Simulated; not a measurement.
# Photoemission of the MXene Zr3N2 with OH ends, part 3 of 4

Wanted: the XPS lines and the band structure of the MXene Zr3N2 with OH ends.

DFT, PBEsol, plane-wave PAW, default files, scalar-relativistic.

So far: The starting structure; Relaxation; Layer-resolved bands, DOS and potential.

## Step 3: Layer-resolved bands, DOS and potential (continued)

Maxima picked by a test of local sharpness, so broad peaks and shoulders can be missing; peaks within 0.45 eV of a curve's cut are left out. Valence peaks, by row, the first 40 of 43 rows:

```
photon energy (eV)  binding energy (eV)  height (% of the maximum within 13 eV)  main shell  its share (%)
              21.2                 5.15                                     100        N 2p          56.63
              21.2                 2.65                                   12.27       Zr 4d          84.47
              21.2                  1.5                                   16.76       Zr 4d           88.3
              21.2                  0.5                                   41.87       Zr 4d          83.98
               100                 27.8                                   14.09       Zr 4p          73.54
               100                21.85                                   51.13        O 2s          95.36
               100                15.05                                    29.8        N 2s          96.58
               100                 9.95                                   70.74        O 2p          90.61
               100                 7.05                                   53.08        O 2p          85.81
               100                 6.15                                     100        O 2p          86.59
               100                 5.15                                   69.29        N 2p          63.24
               100                 0.45                                   7.268        N 2p          51.22
               600                27.65                                   609.1       Zr 4p          98.63
               600                21.85                                   166.4        O 2s          92.77
               600                15.05                                     103        N 2s          79.29
               600                 9.95                                   53.76        O 2p          42.27
               600                    7                                    50.5       Zr 4d          54.72
               600                 6.15                                   85.62       Zr 4d          54.62
               600                 5.15                                     100       Zr 4d          72.84
               600                 2.65                                   25.19       Zr 4d          94.24
               600                  1.5                                   35.57       Zr 4d          95.03
               600                  0.5                                   85.13       Zr 4d          94.02
              1487                27.65                                    1550       Zr 4p          99.32
              1487                21.85                                     229        O 2s          90.28
              1487                15.05                                   132.8        N 2s          78.25
              1487                 9.95                                   50.51        O 2s          35.11
              1487                    7                                   48.93       Zr 4d          62.67
              1487                  6.2                                   75.84       Zr 4d           68.6
              1487                 5.15                                     100       Zr 4d          81.12
              1487                 2.65                                   28.11       Zr 4d          93.93
              1487                 2.05                                   28.13       Zr 4d          94.07
              1487                  1.5                                    39.8       Zr 4d          94.47
              1487                  0.5                                   95.03       Zr 4d          93.47
              5415                27.65                                    4983       Zr 4p          99.54
              5415                21.85                                   498.3        O 2s          87.28
              5415                15.05                                   263.6        N 2s           76.8
              5415                 9.95                                   82.57        O 2s          45.17
              5415                    7                                   78.01       Zr 5s          50.93
              5415                  6.3                                   86.56       Zr 4d          45.45
              5415                  5.2                                     100       Zr 4d          64.44
```

From the Fermi level. The planar mean, electrostatic potential by z:

```
z (Å)  planar mean, electrostatic potential (eV)
  0.0                                       2.45
  0.5                                       2.45
  1.0                                       2.45
  1.5                                       2.45
  2.0                                       2.45
  2.5                                       2.44
  3.0                                       2.44
  3.5                                       2.43
  4.0                                       2.40
  4.5                                       2.34
  5.0                                       2.24
  5.5                                       2.05
  6.0                                       1.70
  6.5                                       1.06
  7.0                                     -0.684
  7.5                                     -0.921
  8.0                                      -4.89
  8.5                                      -7.18
  9.0                                      -11.1
  9.5                                      -19.1
 10.0                                      -14.4
 10.5                                      -9.38
 11.0                                      -8.69
 11.5                                      -9.74
 12.0                                      -18.3
 12.5                                      -14.9
 13.0                                      -7.72
 13.5                                      -9.57
 14.0                                      -10.3
 14.5                                      -18.2
 15.0                                      -16.4
 15.5                                      -7.82
 16.0                                      -6.75
 16.5                                      -2.24
 17.0                                      -1.69
 17.5                                      0.489
 18.0                                       1.42
 18.5                                       1.89
 19.0                                       2.15
 19.5                                       2.30
 20.0                                       2.38
 20.5                                       2.41
 21.0                                       2.43
 21.5                                       2.44
 22.0                                       2.45
 22.5                                       2.45
 23.0                                       2.45
 23.5                                       2.45
 24.0                                       2.45
```

The intensity has structure finer than the step of the table below, so its rows give means over 1 eV, whole bins alone (the curve runs from -30.0 to 1.43 eV). Peaks (eV: height): O K -10.0: 67.1, -6.2: 100.0; O K, E along x -6.2: 149; O K, E along y -6.2: 149; O K, E along z -10.0: 199; Zr L-beta2 -15.2: 21.0, -5.3: 100.0, -0.7: 78.4.

Shapes are the site's partial DOS without matrix elements, which overweights lines from ligand s bands. Table of intensity by emission energy less the core level's binding energy, zero at the Fermi level; means over each step; 7 of 9 lines; values in % of the unpolarised maximum:

```
emission energy less the core level's binding energy (eV)    O K  O K, E along x  O K, E along y  O K, E along z  Zr L-beta2     N K  N K, E along x
                                                      -29  0.369           0.320           0.320           0.467        2.81   0.743           0.751
                                                      -28  0.882           0.921           0.921           0.805        4.12    2.17            2.25
                                                      -27  0.485           0.561           0.561           0.332        3.46    1.42            1.40
                                                      -26  0.170           0.164           0.164           0.183        2.26   0.351           0.351
                                                      -25  0.127          0.0931          0.0931           0.194        1.88   0.140           0.140
                                                      -24  0.151          0.0768          0.0768           0.300        2.19  0.0857          0.0862
                                                      -23  0.339          0.0746          0.0746           0.868        3.47  0.0673          0.0675
                                                      -22   1.21          0.0803          0.0803            3.48        5.42  0.0695          0.0693
                                                      -21  0.583          0.0848          0.0848            1.58        4.56  0.0581          0.0583
                                                      -20  0.214          0.0935          0.0935           0.456        3.19  0.0541          0.0542
                                                      -19  0.180           0.107           0.107           0.328        3.12  0.0567          0.0568
                                                      -18  0.195           0.125           0.125           0.334        4.07  0.0624          0.0624
                                                      -17  0.235           0.150           0.150           0.405        6.94  0.0720          0.0720
                                                      -16  0.340           0.198           0.198           0.626        14.5  0.0968          0.0981
                                                      -15  0.510           0.274           0.274           0.981        19.9   0.141           0.139
                                                      -14  0.583           0.296           0.296            1.16        12.6   0.131           0.129
                                                      -13  0.899           0.381           0.381            1.94        7.88   0.157           0.157
                                                      -12   1.86           0.533           0.533            4.53        7.73   0.214           0.213
                                                      -11   9.12           0.810           0.810            25.7        11.4   0.372           0.353
                                                      -10   51.3            1.41            1.41             151        17.9   0.916           0.864
                                                       -9   12.7            3.14            3.14            31.9        20.4   0.935           0.950
                                                       -8   15.0            19.9            19.9            5.23        33.7    3.97            4.37
                                                       -7   60.3            89.0            89.0            3.09        62.5    17.9            17.0
                                                       -6   79.6             118             118            3.05        89.1    40.0            41.5
                                                       -5   28.2            40.5            40.5            3.39        94.6    85.2            81.5
                                                       -4   7.83            11.2            11.2            1.11        62.4    25.7            28.1
                                                       -3   1.97            2.65            2.65           0.591        50.6    3.14            3.61
                                                       -2   1.56            2.03            2.03           0.612        60.7    2.71            3.33
                                                       -1   1.58            2.07            2.07           0.595        74.3    4.24            4.13
                                                        0   1.46            1.65            1.65           0.904        59.7    3.79            2.96
```

Shapes are the site's partial DOS without matrix elements, which overweights lines from ligand s bands. Emission peaks, by row:

```
          line  energy (eV)  height (%)
           O K        -9.95       67.38
           O K         -6.2         100
O K, E along x         -6.2       148.6
O K, E along y         -6.2       148.6
O K, E along z        -9.95       199.3
    Zr L-beta2       -15.15       21.06
    Zr L-beta2        -5.25         100
    Zr L-beta2        -0.65        78.4
           N K         -5.1         100
           N K         -0.5       7.673
N K, E along x        -5.15       100.1
N K, E along x        -0.55        6.33
N K, E along y        -5.15       100.1
N K, E along y        -0.55        6.33
N K, E along z        -6.75       25.45
N K, E along z        -4.95       103.5
N K, E along z        -0.45       10.45
```

Recipe: projected DOS times atomic cross section and asymmetry factor (linear light, 10° from the polarisation), occupied states only, Fermi edge at 300 K, a Lorentzian width of 0.05 eV growing by 0.03 eV per eV of binding energy, and a resolution of 0.15 eV. Each atom is damped by exp[−depth/(λ cos θ)], θ = 0° from the normal, λ from the universal curve. Curves are cut 10 eV under the photon energy, above any shell that the free atom's threshold puts out of reach, or at the lower edge of the window: 6.5 eV at 21.2 eV, 30 eV at 100 eV, 30 eV at 600 eV, 30 eV at 1486.7 eV and 30 eV at 5414.7 eV. A star in tables and legends marks shells that hold the states left over by the projection (0.6 % of the filled ones), a stand-in for orbitals that the files don't project on. Matrix elements of the solid and inelastic losses aren't modelled, nor non-dipole terms, which matter above 3 keV.

How the area divides among the shells (%):

```
shell  21.2 eV  100 eV  600 eV  1486.7 eV  5414.7 eV
 O 2s      0.0    16.9    10.9        7.2        5.2
 O 2p     18.9    47.2     3.4        0.8        0.1
Zr 4p      0.0     5.3    62.5       78.8       88.0
Zr 4d     43.4     0.7    15.1        8.3        2.3
 N 2s      0.0    10.7     6.2        3.9        2.6
 N 2p     36.8    18.3     1.2        0.3        0.0
```

Regions along c: top from 13.9 to 20.8 Å, middle from 10.7 to 13.5 Å.

States with weight above 0.08 nearest the zero at K of the zone, within the window kept, -7.8 to 2.0 eV (levels that the program groups as degenerate share a row):

```
E (eV)  weight, total  weight, top  weight, middle
 -6.96           2.00         0.99            0.01
 -6.64           2.00         0.78            0.31
 -6.44           1.00         0.12            0.50
 -5.31           2.00         0.34            0.99
 -5.17           1.00         0.14            0.44
 -5.08           2.00         0.32            1.08
  0.41           1.00         0.27            0.35
  0.47           2.00         0.49            0.83
  1.05           1.00         0.41            0.10
  1.63           2.00         0.80            0.20
```

States with weight above 0.08 nearest the zero at Γ of the zone, within the window kept, -7.8 to 2.0 eV (levels that the program groups as degenerate share a row):

```
E (eV)  weight, total  weight, top  weight, middle
 -4.79           1.00         0.24            0.40
 -3.85           2.00         0.37            0.81
 -0.51           1.00         0.29            0.37
 -0.25           2.00         0.45            0.96
 -0.18           1.00         0.48            0.01
 -0.16           1.00         0.41            0.13
  0.58           1.00         0.29            0.29
  0.96           2.00         0.83            0.16
  1.66           1.00         0.27            0.31
  1.90           1.00         0.18            0.03
```

States with weight above 0.08 nearest the zero at M of the zone, within the window kept, -7.8 to 2.0 eV (levels that the program groups as degenerate share a row):

```
E (eV)  weight, total  weight, top  weight, middle
 -6.30           1.00         0.37            0.17
 -6.13           1.00         0.46            0.04
 -5.54           1.00         0.16            0.50
 -5.08           1.00         0.20            0.45
 -5.05           1.00         0.14            0.50
 -4.63           1.00         0.23            0.40
 -4.03           1.00         0.14            0.48
 -3.21           1.00         0.22            0.47
 -0.69           1.00         0.31            0.24
  1.84           1.00         0.25            0.43
```

The largest force component on a free atom is 0.017 eV/Å, so the atoms are at rest for these settings too. At the Fermi level the DOS is 2.26 states/eV a cell.

Measured cost: 9.6 s on 4 threads of Arm Neoverse V2, shared host (SCF, states at listed k-points, fields at the nuclei and DOS, PBEsol, Zr3H2N2O2, 9 atoms, k-mesh 12×12×1, cutoff 420 eV).

[end of part 3 of 4]

[Logs are printed without paths, hosts, clocks, repeated set-up lines and the standing remarks that a program may print on its own settings, such as how far it seeks lower states.]

[Hosts, paths, dates, database ids (printed as entryN), source tags and the programs' standing remarks are cut or masked in the printed files.]

[Maps of the electrostatic potential energy from the program leave out the sawtooth potential of an applied field or a dipole correction, so their vacuum need not be flat; work functions include it.]
